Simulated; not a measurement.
**1T-ZrSeTe monolayer in a perpendicular field**

Aim: how the 1T-ZrSeTe monolayer screens a field along its normal, and what the field does to its bands. A positive field points along +c.

Program: an electronic-structure code. Level of theory: plane-wave DFT, PBE-D3(BJ), built-in PAW. Results are calculated unless marked as measured.

## 1. Starting point

The cell holds 3 atoms: 1 Te, 1 Zr and 1 Se. Its edges and angles: a = 3.885 Å, b = 3.885 Å, c = 38.222 Å, α = 90.0°, β = 90.0°, γ = 120.0°. Vacuum lies along c.

As a file:

```cif
data_structure
_symmetry_space_group_name_H-M 'P 1'
_symmetry_Int_Tables_number 1
_cell_length_a 3.8850
_cell_length_b 3.8850
_cell_length_c 38.2220
_cell_angle_alpha 90.000
_cell_angle_beta 90.000
_cell_angle_gamma 120.000
_cell_volume 499.60
loop_
_atom_site_label
_atom_site_type_symbol
_atom_site_fract_x
_atom_site_fract_y
_atom_site_fract_z
_atom_site_occupancy
Te1 Te 0.66667 0.33333 0.45262 1
Zr2 Zr 0.00000 0.00000 0.50375 1
Se3 Se 0.33333 0.66667 0.54738 1
```

## 2. Relaxation

The starting cell is a guess, so the in-plane lattice and the atoms are relaxed first, with the slab cut off from its images along the normal.

Input file input.yaml:

```yaml
crystal:
  lattice:
    - [3.885, 0.0, 0.0]
    - [-1.9425, 3.3645086937, 0.0]
    - [0.0, 0.0, 38.2219849649]
  atoms:
    - { symbol: Te, position: [0.6666666667, 0.3333333333, 0.4526190886] }
    - { symbol: Zr, position: [0.0, 0.0, 0.5037510983] }
    - { symbol: Se, position: [0.3333333333, 0.6666666667, 0.5473809114] }
  periodic: [true, true, false]
kpoints:
  mp_grid: { grid: [12, 12, 1] }
hamiltonian:
  xc: pbe
  dispersion: d3bj
scf:
  occupations: { method: fermi_dirac, width: 0.05 }
  convergence: { dr2_threshold: 1.0e-09 }
relax:
  f_tol: 0.004
  max_steps: 90
  cell: {}
output:
  write_potential: true
  write_density: true
  volumetric_format: npy
```

The run is started by

```bash
> dft run input.yaml --threads 2 --pin off --max-ram 3072MiB --backend cpu --events-out ev --progress --plain --runs-dir out
```

Numbers of over 12 decimals in the logs are rounded to 6 here.

Log:

```text
Warning: relax.cell: scf.convergence.dr2_threshold = 1e-9 eV is looser than the 1.61674103505e-10 eV advised for a relaxation that steers and ends on the stress (1e-10 eV for each atom of the cell: 3, times the square of relax.cell.stress_2d_tol = 0.05 N/m over 13.6 Å (the atoms' height at the walk's start and 5 Å past either face), 3.671e-2 GPa, over a crystal's default 0.05). What an SCF threshold leaves in a stress goes as its square root, and in the free energy as the threshold itself, and one threshold admits the most on a small cell: [figures from the program's tests cut] Set scf.convergence.dr2_threshold to 1.61674103505e-10 eV or tighter. [rest of the remark cut]
Engine: dft, aarch64-unknown-linux-gnu
Pseudopotentials: kind: paw
Pseudopotential: Te, paw, valence charge 16, recommended cutoff 420 eV (normal), Te.paw
Pseudopotential: Zr, paw, valence charge 12, recommended cutoff 420 eV (normal), Zr.paw
Pseudopotential: Se, paw, valence charge 16, recommended cutoff 420 eV (normal), Se.paw
Functional definition: PBE
  parameter kappa = 0.804
  parameter beta = 0.066725
  exchange = pbe_x(kappa = kappa, mu = beta*pi^2/3)
  correlation = pbe_c(beta = beta)
Crystal: 3 atoms, lattice volume = 499.604 Å³
Basis set: ecut = 420 eV, 9895 PW (Γ), exchange–correlation on 54×54×512 points (8 copies of the dense FFT grid, shifted against one another)
Bands: 27, of which v1, the nominal top of the filled ones, is band 22 counted from 1 (21 counted from 0)
Symmetry: 6 space group operations
Space group: P3m1 (ITA 156), of the structure as read, at distance tolerance 7.9e-5 Å
k-points: 19 of 144 (time reversal used)
Non-local potential: Te, projectors of the file, l = 0: 2, l = 1: 2, l = 2: 2, l = 3: 2
Non-local potential: Zr, projectors of the file, l = 0: 3, l = 1: 2, l = 2: 2, l = 3: 2
Non-local potential: Se, projectors of the file, l = 0: 2, l = 1: 2, l = 2: 3, l = 3: 1
PAW form: soft (Blöchl's): semilocal exchange-correlation on the pseudo side does not see the compensation charge
PAW one-centre angular grid: Te, 590 points (default); XC on 64 Gauss nodes
PAW one-centre angular grid: Zr, 590 points (default); XC on 64 Gauss nodes
PAW one-centre angular grid: Se, 590 points (default); XC on 64 Gauss nodes
Initial density: superposition of atomic densities (neutral atoms: chi_scale 0, normalization atom), corrected by the library's trained network
Initial wavefunctions: pseudopotential atomic-orbital guess
Functional: x = pbe(κ = 0.804, μ = 0.219515), c = pbe(β = 0.066725)
SCF iter   1: F=—  HF=-16636.952591 eV  |F-HF|=—  |Δ(HF+E_count)|=         —  Δρ=1.24e-3  dr2=1.06e-1  ethr=1.77e-3  ⟨swp⟩=12.7  Hψ=3346  notcnv=0
preconditioner: auto → LDOS  [metal: Δε(μ)=0.034 eV  Ē_g=6.932 eV  σ=0.050 eV  W_gap=0.17  n_scr=22 (ndim 8)  ℏωp=6.6 eV  f_vac=0.801  D(μ)=1.07/eV (n_scr^D=6)  β→1.0]
SCF iter   2: F=—  HF=-16636.957801 eV  |F-HF|=—  |Δ(HF+E_count)|=   5.21e-3  Δρ=1.46e-3  dr2=1.34e-1  ethr=2.40e-4  ⟨swp⟩=4.3  Hψ=1147  notcnv=0  defer=1
SCF iter   3: F=—  HF=-16636.944478 eV  |F-HF|=—  |Δ(HF+E_count)|=   1.33e-2  Δρ=4.30e-4  dr2=6.30e-3  ethr=2.40e-4  ⟨swp⟩=2.7  Hψ=697  notcnv=0  defer=1
SCF iter   4: F=—  HF=-16636.944371 eV  |F-HF|=—  |Δ(HF+E_count)|=   1.07e-4  Δρ=1.63e-4  dr2=2.44e-4  ethr=1.43e-5  ⟨swp⟩=3.3  Hψ=904  notcnv=0  defer=1
SCF iter   5: F=—  HF=-16636.944334 eV  |F-HF|=—  |Δ(HF+E_count)|=   3.69e-5  Δρ=3.27e-5  dr2=5.64e-6  ethr=5.54e-7  ⟨swp⟩=3.0  Hψ=947  notcnv=0  defer=1
SCF iter   6: F=—  HF=-16636.944334 eV  |F-HF|=—  |Δ(HF+E_count)|=   1.34e-7  Δρ=1.22e-5  dr2=1.38e-6  ethr=1.28e-8  ⟨swp⟩=3.6  Hψ=1104  notcnv=0  defer=1
SCF iter   7: F=—  HF=-16636.944417 eV  |F-HF|=—  |Δ(HF+E_count)|=   8.24e-5  Δρ=3.54e-6  dr2=6.78e-8  ethr=3.13e-9  ⟨swp⟩=3.2  Hψ=1113  notcnv=0  defer=1
SCF iter   8: F=—  HF=-16636.944417 eV  |F-HF|=—  |Δ(HF+E_count)|=   2.05e-7  Δρ=1.10e-6  dr2=1.21e-8  ethr=1.54e-10  ⟨swp⟩=3.2  Hψ=1051  notcnv=0  defer=1
SCF iter   9: F=-16636.944417 eV  HF=-16636.944417 eV  |F-HF|=5.65e-9  |Δ(HF+E_count)|=   9.03e-9  Δρ=2.79e-7  dr2=5.86e-10  ethr=2.27e-12  ⟨swp⟩=9.6  Hψ=3871  notcnv=0
SCF 1 converged in 9 iterations: F = -16636.944417 eV  dr2 = 5.86e-10
  greatest PAW one-centre occupation: 1.000 electrons in one spin orbital (limit 2), on the Se atom at site 2 (counted from 0), in its partial waves of l = 2
relax step   1: F+E_penalty+E_count = -16636.94441691 eV  Δ(F+E_penalty+E_count) = +0.000e0 eV  max|allowed force component| = 1.422e0 eV/Å  Δτ_max = 0.0000 Å  P = -3.261 N/m  Ω = 499.604 Å³  fix = [c, alpha, beta]  reactions: c -0.000 N/m  (9 SCF iters, accepted)
Crystal: 3 atoms, lattice volume = 494.321 Å³
Basis set: ecut = 420 eV, 9715 PW (Γ), exchange–correlation on 54×54×512 points (8 copies of the dense FFT grid, shifted against one another)
Initial density: handed on by an earlier stage of this run
Initial wavefunctions: those handed on with the density
iter 1 solved again at ethr=6.92e-4 eV; its pass at ethr=3.10e-3 eV (dr2=3.04e-1 eV) is discarded
SCF iter   1: F=—  HF=-16637.153683 eV  |F-HF|=—  |Δ(HF+E_count)|=         —  Δρ=4.01e-3  dr2=3.05e-1  ethr=6.92e-4  ⟨swp⟩=1.6  Hψ=3559  notcnv=0
preconditioner: auto → LDOS  [insulator: Δε(μ)=0.227 eV  Ē_g=7.287 eV  σ=0.050 eV  W_gap=0.70  n_scr=22 (ndim 8)  ℏωp=6.7 eV  f_vac=0.809  D(μ)=0.53/eV (n_scr^D=4)  ε∞_Penn≈1.8  β→1.0]
SCF iter   2: F=—  HF=-16637.203814 eV  |F-HF|=—  |Δ(HF+E_count)|=   5.01e-2  Δρ=4.98e-3  dr2=6.05e-1  ethr=6.92e-4  ⟨swp⟩=4.6  Hψ=1045  notcnv=0
SCF iter   3: F=—  HF=-16637.110826 eV  |F-HF|=—  |Δ(HF+E_count)|=   9.30e-2  Δρ=1.23e-3  dr2=3.70e-2  ethr=6.92e-4  ⟨swp⟩=3.7  Hψ=911  notcnv=0  defer=1
SCF iter   4: F=—  HF=-16637.104421 eV  |F-HF|=—  |Δ(HF+E_count)|=   6.40e-3  Δρ=3.98e-4  dr2=1.33e-3  ethr=8.41e-5  ⟨swp⟩=2.9  Hψ=892  notcnv=0  defer=1
SCF iter   5: F=—  HF=-16637.104646 eV  |F-HF|=—  |Δ(HF+E_count)|=   2.25e-4  Δρ=8.89e-5  dr2=4.12e-5  ethr=3.03e-6  ⟨swp⟩=3.3  Hψ=1036  notcnv=0  defer=1
SCF iter   6: F=—  HF=-16637.104624 eV  |F-HF|=—  |Δ(HF+E_count)|=   2.26e-5  Δρ=3.43e-5  dr2=7.46e-6  ethr=9.36e-8  ⟨swp⟩=3.1  Hψ=1090  notcnv=0  defer=1
SCF iter   7: F=—  HF=-16637.104634 eV  |F-HF|=—  |Δ(HF+E_count)|=   1.06e-5  Δρ=1.50e-5  dr2=2.79e-6  ethr=1.70e-8  ⟨swp⟩=3.1  Hψ=1112  notcnv=0  defer=1
SCF iter   8: F=—  HF=-16637.104711 eV  |F-HF|=—  |Δ(HF+E_count)|=   7.63e-5  Δρ=5.20e-6  dr2=2.72e-7  ethr=6.35e-9  ⟨swp⟩=3.3  Hψ=945  notcnv=0  defer=1
SCF iter   9: F=—  HF=-16637.104711 eV  |F-HF|=—  |Δ(HF+E_count)|=   1.63e-7  Δρ=1.34e-6  dr2=1.34e-8  ethr=6.19e-10  ⟨swp⟩=3.1  Hψ=965  notcnv=0  defer=1
[...]
Basis set: ecut = 420 eV, 9691 PW (Γ), exchange–correlation on 54×54×512 points (8 copies of the dense FFT grid, shifted against one another)
iter 1 solved again at ethr=3.35e-5 eV; its pass at ethr=3.10e-3 eV (dr2=1.48e-2 eV) is discarded
SCF iter   1: F=—  HF=-16637.119789 eV  |F-HF|=—  |Δ(HF+E_count)|=         —  Δρ=8.65e-4  dr2=1.41e-2  ethr=3.35e-5  ⟨swp⟩=2.0  Hψ=3019  notcnv=0
preconditioner: auto → LDOS  [insulator: Δε(μ)=0.188 eV  Ē_g=7.385 eV  σ=0.050 eV  W_gap=0.63  n_scr=22 (ndim 8)  ℏωp=6.7 eV  f_vac=0.807  D(μ)=0.55/eV (n_scr^D=4)  ε∞_Penn≈1.8  β→1.0]
SCF iter   2: F=—  HF=-16637.121077 eV  |F-HF|=—  |Δ(HF+E_count)|=   1.29e-3  Δρ=8.04e-4  dr2=2.69e-2  ethr=3.20e-5  ⟨swp⟩=3.0  Hψ=918  notcnv=0
SCF iter   3: F=—  HF=-16637.117995 eV  |F-HF|=—  |Δ(HF+E_count)|=   3.08e-3  Δρ=1.44e-4  dr2=3.05e-4  ethr=3.20e-5  ⟨swp⟩=2.7  Hψ=775  notcnv=0
SCF iter   4: F=—  HF=-16637.117997 eV  |F-HF|=—  |Δ(HF+E_count)|=   1.50e-6  Δρ=1.10e-4  dr2=4.33e-4  ethr=6.92e-7  ⟨swp⟩=3.6  Hψ=967  notcnv=0
SCF iter   5: F=—  HF=-16637.117960 eV  |F-HF|=—  |Δ(HF+E_count)|=   3.67e-5  Δρ=2.28e-5  dr2=8.43e-6  ethr=6.92e-7  ⟨swp⟩=2.8  Hψ=684  notcnv=0
SCF iter   6: F=—  HF=-16637.117953 eV  |F-HF|=—  |Δ(HF+E_count)|=   7.17e-6  Δρ=6.43e-6  dr2=1.37e-7  ethr=1.91e-8  ⟨swp⟩=3.6  Hψ=1034  notcnv=0
SCF iter   7: F=—  HF=-16637.118036 eV  |F-HF|=—  |Δ(HF+E_count)|=   8.31e-5  Δρ=1.97e-6  dr2=4.01e-8  ethr=3.12e-10  ⟨swp⟩=3.6  Hψ=1159  notcnv=0
SCF iter   8: F=—  HF=-16637.118036 eV  |F-HF|=—  |Δ(HF+E_count)|=   6.04e-8  Δρ=5.94e-7  dr2=3.31e-9  ethr=9.11e-11  ⟨swp⟩=2.8  Hψ=962  notcnv=0
SCF iter   9: F=-16637.118036 eV  HF=-16637.118036 eV  |F-HF|=2.09e-9  |Δ(HF+E_count)|=   1.10e-8  Δρ=1.84e-7  dr2=1.05e-10  ethr=2.27e-12  ⟨swp⟩=11.8  Hψ=3671  notcnv=0
SCF 3 converged in 9 iterations: F = -16637.118036 eV  dr2 = 1.05e-10
relax step   3: F+E_penalty+E_count = -16637.11803589 eV  Δ(F+E_penalty+E_count) = -1.333e-2 eV  max|allowed force component| = 3.286e-1 eV/Å  Δτ_max = 0.0328 Å  P = +0.033 N/m  Ω = 493.161 Å³  energy of the carried Pulay correction = +1.227e-4 eV  fix = [c, alpha, beta]  reactions: c +0.000 N/m  (9 SCF iters, accepted)
[...]
relax step   4: F+E_penalty+E_count = -16637.12746430 eV  Δ(F+E_penalty+E_count) = -9.428e-3 eV  max|allowed force component| = 2.011e-2 eV/Å  Δτ_max = 0.0403 Å  P = -0.247 N/m  Ω = 488.382 Å³  energy of the carried Pulay correction = +2.148e-4 eV  fix = [c, alpha, beta]  reactions: c -0.000 N/m  (8 SCF iters, accepted)
[...]
relax step   5: F+E_penalty+E_count = -16637.12803789 eV  Δ(F+E_penalty+E_count) = -5.736e-4 eV  max|allowed force component| = 8.509e-3 eV/Å  Δτ_max = 0.0033 Å  P = -0.097 N/m  Ω = 486.176 Å³  energy of the carried Pulay correction = +2.576e-4 eV  fix = [c, alpha, beta]  reactions: c -0.000 N/m  (7 SCF iters, accepted)
[...]
relax step   6: F+E_penalty+E_count = -16637.12816446 eV  Δ(F+E_penalty+E_count) = -1.266e-4 eV  max|allowed force component| = 4.224e-4 eV/Å  Δτ_max = 0.0022 Å  P = -0.001 N/m  Ω = 484.748 Å³  energy of the carried Pulay correction = +2.854e-4 eV  fix = [c, alpha, beta]  reactions: c -0.000 N/m  (6 SCF iters, accepted)
Initial wavefunctions: pseudopotential atomic-orbital guess (no wavefunctions were taken with the density)
iter 1 solved again at ethr=6.06e-7 eV; its pass at ethr=3.10e-3 eV (dr2=2.67e-4 eV) is discarded
SCF iter   1: F=—  HF=-16637.127764 eV  |F-HF|=—  |Δ(HF+E_count)|=         —  Δρ=1.15e-5  dr2=8.63e-8  ethr=6.06e-7  ⟨swp⟩=6.4  Hψ=5302  notcnv=0
eigensolver tolerance schedule: the retry pair's looser diagonalisation over-reported the residual by 3088.71 of it (diagonalisation noise at 1.53 of the residual, at the tolerance the schedule requests for it); recorded, not acted on — ethr = c·dr2/N_el stays at c = 1.0e-1
preconditioner: auto → LDOS  [metal: Δε(μ)=0.042 eV  Ē_g=7.363 eV  σ=0.050 eV  W_gap=0.21  n_scr=22 (ndim 8)  ℏωp=6.7 eV  f_vac=0.805  D(μ)=1.03/eV (n_scr^D=6)  β→1.0]
SCF iter   2: F=—  HF=-16637.127859 eV  |F-HF|=—  |Δ(HF+E_count)|=   9.51e-5  Δρ=2.69e-6  dr2=3.25e-8  ethr=1.96e-10  ⟨swp⟩=4.5  Hψ=1497  notcnv=0
SCF iter   3: F=—  HF=-16637.127859 eV  |F-HF|=—  |Δ(HF+E_count)|=   2.84e-8  Δρ=9.19e-7  dr2=8.95e-9  ethr=7.38e-11  ⟨swp⟩=2.9  Hψ=1004  notcnv=0
SCF iter   4: F=-16637.127859 eV  HF=-16637.127859 eV  |F-HF|=1.66e-9  |Δ(HF+E_count)|=  9.39e-10  Δρ=2.03e-7  dr2=4.23e-10  ethr=2.27e-12  ⟨swp⟩=14.9  Hψ=4667  notcnv=0
SCF 7 converged in 4 iterations: F = -16637.127859 eV  dr2 = 4.23e-10
relax step   7: F+E_penalty+E_count = -16637.12785887 eV  Δ(F+E_penalty+E_count) = +3.056e-4 eV  max|allowed force component| = 5.321e-4 eV/Å  Δτ_max = 0.0000 Å  P = -0.000 N/m  Ω = 484.748 Å³  fix = [c, alpha, beta]  reactions: c -0.000 N/m  stress off target by 1.08e-4 N/m on what of the cell is left free  SCF on the basis re-selected at this cell (its energy is not comparable with the rows above)  (4 SCF iters)
basis re-selected at this cell: Δ(F+E_penalty+E_count) = +3.056e-4 eV, ΔP = +0.001 N/m vs the last step (what re-selecting the basis moved, of the pressure what is left beyond the Pulay correction that the steps carried, after the strain that the cell walked since its last selection, with what the two solves' SCF thresholds leave and, on support functions, any second-order correction that the steps lacked; it is no m [...]
SCF converged after 4 iterations
Free energy (F): -16637.127859 eV
Harris-Foulkes:  -16637.127859 eV  (|F-HF|=1.66e-9)
Internal energy: -16637.120223 eV  (E = F + TS)
E sigma→0 (E₀):  -16637.124041 eV
Entropy (-TS):   -0.007635 eV (-2.545 meV/atom)
Fermi energy:    -4.895752 eV
--- Per-component energies (eV) ---
  E_band       = -1396.925778
  E_kinetic    = 632.010156
  E_local      = -111925.188943  (includes V_loc(G=0)·N_el)
  E_nonlocal   = -827.329274
  E_hartree    = 55679.097965
  E_xc         = -390.798830
  E_vxc        = -393.990206  (∫ρ·V_xc dr)
  E_paw        = -9527.165126  (= ΣΔE_a)
  E_vpaw       = -240.620041  (= ΣTr[D̂ρ^β])
  E_aug_tail   = -0.000742  (compensation charges beyond the density's cutoff)
  E_ewald      = 49723.155488
  E_disp       = -0.900918  (pairwise vdW)
  E_smearing   = -0.007635  (= −TS)
  E_closure    = -0.000000  (closes the sum)
  Σ components = -16637.127859   (vs F -16637.127859, Δ=0.00e0)
--- Forces (eV/Å), atoms counted from 1 ---
  atom   1  Te     0.00000000     0.00000000    -0.00053180
  atom   2  Zr    -0.00000000    -0.00000000     0.00021953
  atom   3  Se     0.00000000    -0.00000000     0.00031329
  max |Σ_I F_I| component: 1.02e-6 eV/Å
--- 2D stress c σ (N/m, compression-positive) ---
       -0.000108      -0.000000       0.000000
       -0.000000      -0.000108      -0.000000
        0.000000      -0.000000      -0.000000
  P = ½ c Tr σ = -0.0001 N/m
--- Band table (eV; the first three rows and the last of 19) ---
  k-point 0: bands = [... 18 lower, -7.5846, -6.5934, -4.5375, -4.5375, -4.1572, -4.1572, -3.7700, -1.0426, ... 1 higher]
  k-point 1: bands = [... 18 lower, -7.5632, -6.4003, -5.2862, -4.9302, -4.0691, -3.7530, -3.5151, -1.3794, ... 1 higher]
  k-point 2: bands = [... 18 lower, -7.5200, -6.5194, -6.0574, -5.3674, -4.2316, -3.3009, -3.2225, -1.8094, ... 1 higher]
  k-point 18: bands = [... 18 lower, -8.5076, -7.4496, -7.3981, -7.1195, -3.3188, -3.1222, -3.0326, -1.3423, ... 1 higher]
  the weakly bound empty levels are not read free of the cell's end (no_gap_told)
--- Relaxed structure (6 steps of the walk, 6 accepted, 1 SCFs on fresh bases) ---
  F+E_penalty+E_count = -16637.12785887 eV   max|allowed force component| = 5.321e-4 eV/Å   (the final SCF, on the basis selected at the relaxed cell)
  cell:  # Å, volume = 484.7484 Å³
    - [3.826804, -4.307354903038528e-18, 0]
    - [-1.913402, 3.314110, 0]
    - [0, 0, 38.2219849649]
  atoms:
    - { symbol: Te, position: [0.666667, 0.333333, 0.454920] }
    - { symbol: Zr, position: [7.213141902270069e-19, 0, 0.504742] }
    - { symbol: Se, position: [0.333333, 0.666667, 0.544090] }
```

Elapsed: 2.4 min, on 2 threads of Arm Neoverse N1, shared host; peak memory 0.79 GiB; 4.7 min of CPU time.

The steps of the relaxation:

| step | energy less that of the first step (eV) | largest force component (eV/Å) | volume (Å³) |
| --- | --- | --- | --- |
| 1 | 0.0000 | 1.4215 | 499.60 |
| 2 | -0.1603 | 0.5351 | 494.32 |
| 3 | -0.1736 | 0.3286 | 493.16 |
| 4 | -0.1830 | 0.0201 | 488.38 |
| 5 | -0.1836 | 0.0085 | 486.18 |
| 6 | -0.1837 | 0.0004 | 484.75 |
| 7* | -0.1834 | 0.0005 | 484.75 |

Relaxation steps marked * repeat the geometry before them on a plane-wave basis chosen anew for their cell, so energy and pressure can jump there.

The run keeps the 6 symmetry operations that it works with, so distortions that break them were not tested.

| cell as run | before | after | change |
| --- | --- | --- | --- |
| a (Å) | 3.885 | 3.827 | -1.5 % |
| b (Å) | 3.885 | 3.827 | -1.5 % |

The atoms that moved most (Å, along periodic axes as changes of fractional coordinates times the final cell, across vacuum about the mean position):

| atom | dx | dy | dz | length |
| --- | --- | --- | --- | --- |
| Se3 | 0.000 | 0.000 | -0.126 | 0.126 |
| Te1 | 0.000 | 0.000 | 0.088 | 0.088 |
| Zr2 | 0.000 | 0.000 | 0.038 | 0.038 |

Final coordinates:

```
Te Zr Se
1.0
     3.82680    0.00000    0.00000
    -1.91340    3.31411    0.00000
     0.00000    0.00000   38.22198
Te Zr Se
1 1 1
Direct
  0.66667 0.33333 0.45492
  0.00000 0.00000 0.50474
  0.33333 0.66667 0.54409
```

Numbers from this step:

| Item | Value |
| --- | --- |
| energy at zero smearing | -16637.1240 eV |

The lattice constant a goes from 3.885 to 3.827 Å.

(Continued in part 2 of 2.)

[Logs are printed without paths, hosts, clocks, repeated set-up lines and the standing remarks that a program may print on its own settings, such as how far it seeks lower states.]

[Hosts, paths, dates, database ids (printed as entryN), source tags and the programs' standing remarks are cut or masked in the printed files.]

[Maps of the electrostatic potential energy from the program leave out the sawtooth potential of an applied field or a dipole correction, so their vacuum need not be flat; planar profiles and work functions include it.]
